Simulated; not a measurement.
# The SbI3 monolayer between two gates

Wanted: Fermi level and gate voltage of the SbI3 monolayer as it is charged.

Main program and level: unnamed code; plane-wave DFT, PBE-D3(BJ), built-in PAW.

## 1. The structure

The cell holds 8 atoms: 6 I and 2 Sb. Its edges and angles: a = 6.907 Å, b = 6.907 Å, c = 37.249 Å, α = 90.0°, β = 90.0°, γ = 120.0°. Vacuum lies along c.

## 2. Relaxation

The starting cell is a guess, so the in-plane lattice and the atoms are relaxed first, with the slab cut off from its images along the normal.

File input.yaml:

```yaml
crystal:
  lattice:
    - [6.90675, 0.0, 0.0]
    - [-3.453375, 5.9814209576, 0.0]
    - [0.0, 0.0, 37.2494780018]
  atoms:
    - { symbol: I, position: [0.64, 0.0, 0.4577245351] }
    - { symbol: I, position: [0.0, 0.64, 0.4577245351] }
    - { symbol: I, position: [0.36, 0.36, 0.4577245351] }
    - { symbol: Sb, position: [0.3333333333, 0.6666666667, 0.5] }
    - { symbol: Sb, position: [0.6666666667, 0.3333333333, 0.5] }
    - { symbol: I, position: [0.36, 0.0, 0.5422754649] }
    - { symbol: I, position: [0.0, 0.36, 0.5422754649] }
    - { symbol: I, position: [0.64, 0.64, 0.5422754649] }
  periodic: [true, true, false]
kpoints:
  mp_grid: { grid: [6, 6, 1] }
hamiltonian:
  xc: pbe
  dispersion: d3bj
scf:
  occupations: { method: fermi_dirac, width: 0.05 }
  convergence: { dr2_threshold: 1.0e-09 }
relax:
  f_tol: 0.004
  max_steps: 90
  cell: {}
output:
  write_potential: true
  write_density: true
  volumetric_format: npy
```

Started as:

```console
$ dft run input.yaml --threads 4 --pin off --max-ram 12288MiB --backend cpu --events-out ev --progress --plain --runs-dir out
```

Numbers of over 12 decimals in the logs are rounded to 6 here.

Log:

```text
Warning: relax.cell: scf.convergence.dr2_threshold = 1e-9 eV is looser than the 4.62671727011e-10 eV advised for a relaxation that steers and ends on the stress (1e-10 eV for each atom of the cell: 8, times the square of relax.cell.stress_2d_tol = 0.05 N/m over 13.1 Å (the atoms' height at the walk's start and 5 Å past either face), 3.802e-2 GPa, over a crystal's default 0.05). What an SCF threshold leaves in a stress goes as its square root, and in the free energy as the threshold itself, and one threshold admits the most on a small cell: [figures from the program's tests cut] Set scf.convergence.dr2_threshold to 4.62671727011e-10 eV or tighter. [rest of the remark cut]
Engine: dft, aarch64-unknown-linux-gnu
Pseudopotentials: kind: paw
Pseudopotential: I, paw, valence charge 17, recommended cutoff 420 eV (normal), I.paw
Pseudopotential: Sb, paw, valence charge 15, recommended cutoff 420 eV (normal), Sb.paw
Functional definition: PBE
  parameter kappa = 0.804
  parameter beta = 0.066725
  exchange = pbe_x(kappa = kappa, mu = beta*pi^2/3)
  correlation = pbe_c(beta = beta)
Crystal: 8 atoms, lattice volume = 1538.857 Å³
Basis set: ecut = 420 eV, 30125 PW (Γ), exchange–correlation on 96×96×500 points (8 copies of the dense FFT grid, shifted against one another)
Bands: 80, of which v1, the nominal top of the filled ones, is band 66 counted from 1 (65 counted from 0)
Symmetry: 12 space group operations
Space group: P-31m (ITA 162), of the structure as read, at distance tolerance 1.2e-4 Å
k-points: 7 of 36
Non-local potential: I, projectors of the file, l = 0: 2, l = 1: 2, l = 2: 2, l = 3: 2
Non-local potential: Sb, projectors of the file, l = 0: 2, l = 1: 2, l = 2: 2, l = 3: 2
PAW form: soft (Blöchl's): semilocal exchange-correlation on the pseudo side does not see the compensation charge
PAW one-centre angular grid: I, 590 points (default); XC on 64 Gauss nodes
PAW one-centre angular grid: Sb, 590 points (default); XC on 64 Gauss nodes
Initial density: superposition of atomic densities (neutral atoms: chi_scale 0, normalization atom), corrected by the library's trained network
Initial wavefunctions: pseudopotential atomic-orbital guess
Functional: x = pbe(κ = 0.804, μ = 0.219515), c = pbe(β = 0.066725)
SCF iter   1: F=—  HF=-58046.884249 eV  |F-HF|=—  |Δ(HF+E_count)|=         —  Δρ=5.44e-4  dr2=4.01e-3  ethr=1.77e-3  ⟨swp⟩=19.9  Hψ=4025  notcnv=0  defer=9
preconditioner: auto → Resta (q_TF=auto, 1.812 Å⁻¹)  ε∞=1.5  [insulator: Δε(μ)=2.246 eV  Ē_g=10.174 eV  σ=0.050 eV  W_gap=1.00  n_scr=122 (ndim 8)  ℏωp=6.8 eV  f_vac=0.805  D(μ)=0.00/eV (n_scr^D=0)  ε∞_Penn≈1.5  vacuum switching on, ρ_ref=7.5e-3 e/Å³]
SCF iter   2: F=—  HF=-58046.888216 eV  |F-HF|=—  |Δ(HF+E_count)|=   3.97e-3  Δρ=2.66e-4  dr2=6.54e-4  ethr=3.04e-6  ⟨swp⟩=4.1  Hψ=1454  notcnv=0  defer=48
SCF iter   3: F=—  HF=-58046.889658 eV  |F-HF|=—  |Δ(HF+E_count)|=   1.44e-3  Δρ=8.39e-5  dr2=6.49e-5  ethr=4.95e-7  ⟨swp⟩=3.0  Hψ=923  notcnv=0  defer=48
SCF iter   4: F=—  HF=-58046.889830 eV  |F-HF|=—  |Δ(HF+E_count)|=   1.72e-4  Δρ=2.16e-5  dr2=4.83e-6  ethr=4.92e-8  ⟨swp⟩=3.4  Hψ=1174  notcnv=0  defer=48
SCF iter   5: F=—  HF=-58046.889633 eV  |F-HF|=—  |Δ(HF+E_count)|=   1.97e-4  Δρ=9.49e-6  dr2=3.28e-6  ethr=3.66e-9  ⟨swp⟩=3.0  Hψ=1133  notcnv=0  defer=52
SCF iter   6: F=—  HF=-58046.889632 eV  |F-HF|=—  |Δ(HF+E_count)|=   5.70e-7  Δρ=3.27e-6  dr2=3.64e-7  ethr=2.49e-9  ⟨swp⟩=3.0  Hψ=1104  notcnv=0  defer=52
SCF iter   7: F=—  HF=-58046.889633 eV  |F-HF|=—  |Δ(HF+E_count)|=   4.04e-7  Δρ=1.29e-6  dr2=1.94e-8  ethr=2.76e-10  ⟨swp⟩=3.0  Hψ=816  notcnv=0  defer=52
SCF iter   8: F=—  HF=-58046.889633 eV  |F-HF|=—  |Δ(HF+E_count)|=   1.73e-7  Δρ=2.93e-7  dr2=1.93e-9  ethr=1.47e-11  ⟨swp⟩=4.0  Hψ=1337  notcnv=0  defer=52
SCF iter   9: F=-58046.889633 eV  HF=-58046.889633 eV  |F-HF|=4.88e-9  |Δ(HF+E_count)|=  9.60e-10  Δρ=6.74e-8  dr2=5.79e-11  ethr=1.00e-12  ⟨swp⟩=11.3  Hψ=3435  notcnv=0
SCF 1 converged in 9 iterations: F = -58046.889633 eV  dr2 = 5.79e-11
  greatest PAW one-centre occupation: 0.999 electrons in one spin orbital (limit 2), on the I atom at site 5 (counted from 0), in its partial waves of l = 2
relax step   1: F+E_penalty+E_count = -58046.88963296 eV  Δ(F+E_penalty+E_count) = +0.000e0 eV  max|allowed force component| = 3.008e0 eV/Å  Δτ_max = 0.0000 Å  P = +11.019 N/m  Ω = 1538.857 Å³  fix = [c, alpha, beta]  reactions: c +0.000 N/m  (9 SCF iters, accepted)
Crystal: 8 atoms, lattice volume = 1574.075 Å³
Basis set: ecut = 420 eV, 30827 PW (Γ), exchange–correlation on 96×96×500 points (8 copies of the dense FFT grid, shifted against one another)
Initial density: handed on by an earlier stage of this run
Initial wavefunctions: those handed on with the density
iter 1 solved again at ethr=1.86e-4 eV; its pass at ethr=3.10e-3 eV (dr2=2.45e-1 eV) is discarded
SCF iter   1: F=—  HF=-58050.212788 eV  |F-HF|=—  |Δ(HF+E_count)|=         —  Δρ=3.24e-3  dr2=2.30e-1  ethr=1.86e-4  ⟨swp⟩=5.3  Hψ=3491  notcnv=0  defer=2
preconditioner: auto → Resta (q_TF=auto, 1.805 Å⁻¹)  ε∞=1.5  [insulator: Δε(μ)=2.404 eV  Ē_g=9.706 eV  σ=0.050 eV  W_gap=1.00  n_scr=128 (ndim 8)  ℏωp=6.7 eV  f_vac=0.796  D(μ)=0.00/eV (n_scr^D=0)  ε∞_Penn≈1.5  vacuum switching on, ρ_ref=6.8e-3 e/Å³]
SCF iter   2: F=—  HF=-58050.179480 eV  |F-HF|=—  |Δ(HF+E_count)|=   3.33e-2  Δρ=1.63e-3  dr2=6.57e-2  ethr=1.74e-4  ⟨swp⟩=6.1  Hψ=1152  notcnv=0  defer=1
SCF iter   3: F=—  HF=-58050.167421 eV  |F-HF|=—  |Δ(HF+E_count)|=   1.21e-2  Δρ=1.02e-3  dr2=6.90e-3  ethr=4.97e-5  ⟨swp⟩=4.0  Hψ=1053  notcnv=0  defer=3
SCF iter   4: F=—  HF=-58050.168372 eV  |F-HF|=—  |Δ(HF+E_count)|=   9.51e-4  Δρ=2.38e-4  dr2=4.72e-4  ethr=5.23e-6  ⟨swp⟩=2.7  Hψ=1010  notcnv=0  defer=3
SCF iter   5: F=—  HF=-58050.168429 eV  |F-HF|=—  |Δ(HF+E_count)|=   5.66e-5  Δρ=4.83e-5  dr2=1.99e-5  ethr=3.58e-7  ⟨swp⟩=4.0  Hψ=1192  notcnv=0  defer=3
SCF iter   6: F=—  HF=-58050.168466 eV  |F-HF|=—  |Δ(HF+E_count)|=   3.71e-5  Δρ=9.09e-6  dr2=1.08e-6  ethr=1.51e-8  ⟨swp⟩=4.0  Hψ=1253  notcnv=0  defer=3
SCF iter   7: F=—  HF=-58050.168254 eV  |F-HF|=—  |Δ(HF+E_count)|=   2.12e-4  Δρ=3.23e-6  dr2=1.11e-7  ethr=8.17e-10  ⟨swp⟩=3.0  Hψ=1122  notcnv=0  defer=3
SCF iter   8: F=—  HF=-58050.168254 eV  |F-HF|=—  |Δ(HF+E_count)|=   7.78e-8  Δρ=7.68e-7  dr2=5.65e-9  ethr=8.41e-11  ⟨swp⟩=4.0  Hψ=1291  notcnv=0  defer=3
SCF iter   9: F=-58050.168254 eV  HF=-58050.168254 eV  |F-HF|=1.35e-9  |Δ(HF+E_count)|=   1.57e-8  Δρ=1.28e-7  dr2=2.30e-10  ethr=1.00e-12  ⟨swp⟩=11.3  Hψ=3445  notcnv=0
SCF 2 converged in 9 iterations: F = -58050.168254 eV  dr2 = 2.30e-10
[...]
relax step   5: F+E_penalty+E_count = -58051.09502182 eV  Δ(F+E_penalty+E_count) = -1.032e-2 eV  max|allowed force component| = 1.135e-2 eV/Å  Δτ_max = 0.0170 Å  P = +0.105 N/m  Ω = 1758.541 Å³  energy of the carried Pulay correction = -5.968e-3 eV  fix = [c, alpha, beta]  reactions: c +0.000 N/m  (7 SCF iters, accepted)
[...]
relax step   6: F+E_penalty+E_count = -58051.09562276 eV  Δ(F+E_penalty+E_count) = -6.009e-4 eV  max|allowed force component| = 9.329e-4 eV/Å  Δτ_max = 0.0039 Å  P = +0.009 N/m  Ω = 1768.127 Å³  energy of the carried Pulay correction = -6.211e-3 eV  fix = [c, alpha, beta]  reactions: c +0.000 N/m  (7 SCF iters, accepted)
Basis set: ecut = 420 eV, 34721 PW (Γ), exchange–correlation on 100×100×500 points (8 copies of the dense FFT grid, shifted against one another)
Initial wavefunctions: pseudopotential atomic-orbital guess (no wavefunctions were taken with the density)
iter 1 solved again at ethr=1.35e-6 eV; its pass at ethr=3.10e-3 eV (dr2=1.78e-3 eV) is discarded
SCF iter   1: F=—  HF=-58050.947022 eV  |F-HF|=—  |Δ(HF+E_count)|=         —  Δρ=6.09e-4  dr2=2.63e-4  ethr=1.35e-6  ⟨swp⟩=5.0  Hψ=5580  notcnv=0
preconditioner: auto → Resta (q_TF=auto, 1.770 Å⁻¹)  ε∞=1.5  [insulator: Δε(μ)=2.201 eV  Ē_g=9.176 eV  σ=0.050 eV  W_gap=1.00  n_scr=152 (ndim 8)  ℏωp=6.4 eV  f_vac=0.795  D(μ)=0.00/eV (n_scr^D=0)  ε∞_Penn≈1.5  vacuum switching on, ρ_ref=6.1e-3 e/Å³]
SCF iter   2: F=—  HF=-58051.047038 eV  |F-HF|=—  |Δ(HF+E_count)|=   1.00e-1  Δρ=3.05e-4  dr2=8.27e-5  ethr=2.00e-7  ⟨swp⟩=4.0  Hψ=1058  notcnv=0
SCF iter   3: F=—  HF=-58051.085648 eV  |F-HF|=—  |Δ(HF+E_count)|=   3.86e-2  Δρ=1.43e-4  dr2=2.55e-5  ethr=6.27e-8  ⟨swp⟩=4.0  Hψ=1076  notcnv=0
SCF iter   4: F=—  HF=-58051.097653 eV  |F-HF|=—  |Δ(HF+E_count)|=   1.20e-2  Δρ=5.79e-5  dr2=7.09e-6  ethr=1.93e-8  ⟨swp⟩=3.0  Hψ=927  notcnv=0  defer=11
SCF iter   5: F=—  HF=-58051.100252 eV  |F-HF|=—  |Δ(HF+E_count)|=   2.60e-3  Δρ=1.49e-5  dr2=5.77e-7  ethr=5.37e-9  ⟨swp⟩=3.0  Hψ=830  notcnv=0  defer=12
SCF iter   6: F=—  HF=-58051.100524 eV  |F-HF|=—  |Δ(HF+E_count)|=   2.73e-4  Δρ=2.34e-6  dr2=1.80e-8  ethr=4.37e-10  ⟨swp⟩=3.9  Hψ=1142  notcnv=0  defer=13
SCF iter   7: F=—  HF=-58051.100540 eV  |F-HF|=—  |Δ(HF+E_count)|=   1.54e-5  Δρ=4.25e-7  dr2=1.53e-9  ethr=1.37e-11  ⟨swp⟩=3.9  Hψ=1236  notcnv=0  defer=13
iter 8 met the thresholds in force, and the SCF goes on: an eigenvalue changes by 1.42 meV, over its tolerance of 1.01 meV (output.eigenvalues, Limitations)
SCF iter   8: F=-58051.100541 eV  HF=-58051.100541 eV  |F-HF|=1.57e-8  |Δ(HF+E_count)|=   1.09e-6  Δρ=8.71e-8  dr2=1.57e-10  ethr=1.00e-12  ⟨swp⟩=30.7  Hψ=4406  notcnv=0
iter 9 met the thresholds in force, and the SCF goes on: an eigenvalue changes by 2.70 meV, over its tolerance of 1.00 meV (output.eigenvalues, Limitations)
SCF iter   9: F=-58051.100541 eV  HF=-58051.100541 eV  |F-HF|=2.46e-9  |Δ(HF+E_count)|=   1.31e-8  Δρ=2.26e-8  dr2=1.01e-11  ethr=1.00e-12  ⟨swp⟩=9.6  Hψ=3118  notcnv=0
Mixer restart at iter 9: flushing history
SCF iter  10: F=-58051.100541 eV  HF=-58051.100541 eV  |F-HF|=1.53e-10  |Δ(HF+E_count)|=   2.64e-9  Δρ=2.24e-8  dr2=1.67e-11  ethr=1.00e-12  ⟨swp⟩=8.4  Hψ=2727  notcnv=0
SCF 7 converged in 10 iterations: F = -58051.100541 eV  dr2 = 1.67e-11
  greatest PAW one-centre occupation: 0.999 electrons in one spin orbital (limit 2), on the I atom at site 6 (counted from 0), in its partial waves of l = 2
relax step   7: F+E_penalty+E_count = -58051.10054081 eV  Δ(F+E_penalty+E_count) = -4.918e-3 eV  max|allowed force component| = 1.106e-3 eV/Å  Δτ_max = 0.0000 Å  P = +0.018 N/m  Ω = 1768.127 Å³  fix = [c, alpha, beta]  reactions: c +0.000 N/m  stress off target by 1.75e-2 N/m on what of the cell is left free  SCF on the basis re-selected at this cell (its energy is not comparable with the rows above)  (10 SCF iters)
basis re-selected at this cell: Δ(F+E_penalty+E_count) = -4.918e-3 eV, ΔP = +0.008 N/m vs the last step (what re-selecting the basis moved, of the pressure what is left beyond the Pulay correction that the steps carried, after the strain that the cell walked since its last selection, with what the two solves' SCF thresholds leave and, on support functions, any second-order correction that the steps lacked; it is no measure of the basis error at this ecutwfc). The dense FFT grid was sized anew with the basis: this SCF ran on 50×50×250 points, the steps before it on 48×48×250, so part of this shift can come from that change (see relax.cell in the input reference). [rest of the remark cut]
SCF converged after 10 iterations
an eigenvalue changed by more than its tolerance at an iteration that met the thresholds in force, so the SCF went on 2 times, its first undamped step at iteration 9: the last check found none over its tolerance
Free energy (F): -58051.100541 eV
Harris-Foulkes:  -58051.100541 eV  (|F-HF|=1.53e-10)
Internal energy: -58051.100541 eV  (E = F + TS)
E sigma→0 (E₀):  -58051.100541 eV
Fermi energy:    -4.937306 eV
--- Per-component energies (eV) ---
  E_band       = -4251.640776
  E_kinetic    = 1540.939952
  E_local      = -262250.883659  (includes V_loc(G=0)·N_el)
  E_nonlocal   = 173.894012
  E_hartree    = 130358.770277
  E_xc         = -1042.555551
  E_vxc        = -959.728676  (∫ρ·V_xc dr)
  E_paw        = -38039.964691  (= ΣΔE_a)
  E_vpaw       = -3473.403447  (= ΣTr[D̂ρ^β])
  E_aug_tail   = -0.000060  (compensation charges beyond the density's cutoff)
  E_ewald      = 111210.563692
  E_disp       = -1.864515  (pairwise vdW)
  E_smearing   = -0.000000  (= −TS)
  E_closure    = 0.000000  (closes the sum)
  Σ components = -58051.100541   (vs F -58051.100541, Δ=0.00e0)
--- Forces (eV/Å), atoms counted from 1 ---
  atom   1  I     -0.00081533     0.00000000     0.00110601
  atom   2  I      0.00040766    -0.00070610     0.00110601
  atom   3  I      0.00040766     0.00070610     0.00110601
  atom   4  Sb     0.00000000    -0.00000000     0.00000000
  atom   5  Sb     0.00000000     0.00000000    -0.00000000
  atom   6  I      0.00081533    -0.00000000    -0.00110601
  atom   7  I     -0.00040766     0.00070610    -0.00110601
  atom   8  I     -0.00040766    -0.00070610    -0.00110601
  max |Σ_I F_I| component: 1.08e-18 eV/Å
--- 2D stress c σ (N/m, compression-positive) ---
        0.017547       0.000000       0.000000
       -0.000000       0.017547       0.000000
        0.000000       0.000000       0.000000
  P = ½ c Tr σ = 0.0175 N/m
--- Band table (eV; the first three rows and the last of 7) ---
  k-point 0: bands = [... 62 lower, -6.5233, -6.5233, -6.4094, -6.3681, -3.8859, -3.6466, -3.6466, -2.9520, ... 10 higher]
  k-point 1: bands = [... 62 lower, -6.6087, -6.5474, -6.2938, -6.1153, -3.7362, -3.6442, -3.5448, -2.9780, ... 10 higher]
  k-point 2: bands = [... 62 lower, -6.7917, -6.6466, -6.2731, -6.0905, -3.7263, -3.4335, -3.2676, -3.0963, ... 10 higher]
  k-point 6: bands = [... 62 lower, -6.5510, -6.5510, -6.4104, -6.4104, -3.5666, -3.5666, -3.2524, -3.2315, ... 10 higher]
  ° read free of the cell's end (the report's vacuum.weakly_bound_levels)
--- Relaxed structure (6 steps of the walk, 6 accepted, 1 SCFs on fresh bases) ---
  F+E_penalty+E_count = -58051.10054081 eV   max|allowed force component| = 1.106e-3 eV/Å   (the final SCF, on the basis selected at the relaxed cell)
  cell:  # Å, volume = 1768.1269 Å³
    - [7.403401, 0, 0]
    - [-3.701701, 6.411534, 0]
    - [0, 0, 37.2494780018]
  atoms:
    - { symbol: I, position: [0.662374, 2.9001862404858483e-19, 0.451966] }
    - { symbol: I, position: [0, 0.662374, 0.451966] }
    - { symbol: I, position: [0.337626, 0.337626, 0.451966] }
    - { symbol: Sb, position: [0.333333, 0.666667, 0.5] }
    - { symbol: Sb, position: [0.666667, 0.333333, 0.5] }
    - { symbol: I, position: [0.337626, 2.9001862404858536e-19, 0.548034] }
    - { symbol: I, position: [0, 0.337626, 0.548034] }
    - { symbol: I, position: [0.662374, 0.662374, 0.548034] }
```

Elapsed: 82 s, on 4 threads of Arm Neoverse V2, shared host; peak memory 3.5 GiB; 5.4 min of CPU time.

The steps of the relaxation:

| step | energy less that of the first step (eV) | largest force component (eV/Å) | volume (Å³) |
| --- | --- | --- | --- |
| 1 | 0.0000 | 3.0084 | 1538.86 |
| 2 | -3.2786 | 1.0569 | 1574.07 |
| 3 | -4.0634 | 0.3187 | 1655.18 |
| 4 | -4.1951 | 0.0450 | 1729.43 |
| 5 | -4.2054 | 0.0113 | 1758.54 |
| 6 | -4.2060 | 0.0009 | 1768.13 |
| 7* | -4.2109 | 0.0011 | 1768.13 |

Relaxation steps marked * repeat the geometry before them on a plane-wave basis chosen anew for their cell, so energy and pressure can jump there.

Forces are held to the 12 operations that the run works with; a distortion that breaks them can't arise in this run.

| cell as run | before | after | change |
| --- | --- | --- | --- |
| a (Å) | 6.907 | 7.403 | +7.2 % |
| b (Å) | 6.907 | 7.403 | +7.2 % |

The atoms that moved most (Å, along periodic axes as changes of fractional coordinates times the final cell, across vacuum about the mean position):

| atom | dx | dy | dz | length |
| --- | --- | --- | --- | --- |
| I6 | -0.166 | 0.000 | 0.214 | 0.271 |
| I7 | 0.083 | -0.143 | 0.214 | 0.271 |
| I8 | 0.083 | 0.143 | 0.214 | 0.271 |
| I3 | -0.083 | -0.143 | -0.214 | 0.271 |
| I2 | -0.083 | 0.143 | -0.214 | 0.271 |
| I1 | 0.166 | 0.000 | -0.214 | 0.271 |

Numbers from this step:

- gap on the k-mesh: 2.205 eV

The lattice constant a goes from 6.907 to 7.403 Å.

[end of part 1 of 3]

[Logs are printed without paths, hosts, clocks, repeated set-up lines and the standing remarks that a program may print on its own settings, such as how far it seeks lower states.]

[Hosts, paths, dates, database ids (printed as entryN), source tags and the programs' standing remarks are cut or masked in the printed files.]

[Maps of the electrostatic potential energy from the program leave out the sawtooth potential of an applied field or a dipole correction, so their vacuum need not be flat; planar profiles and work functions include it.]
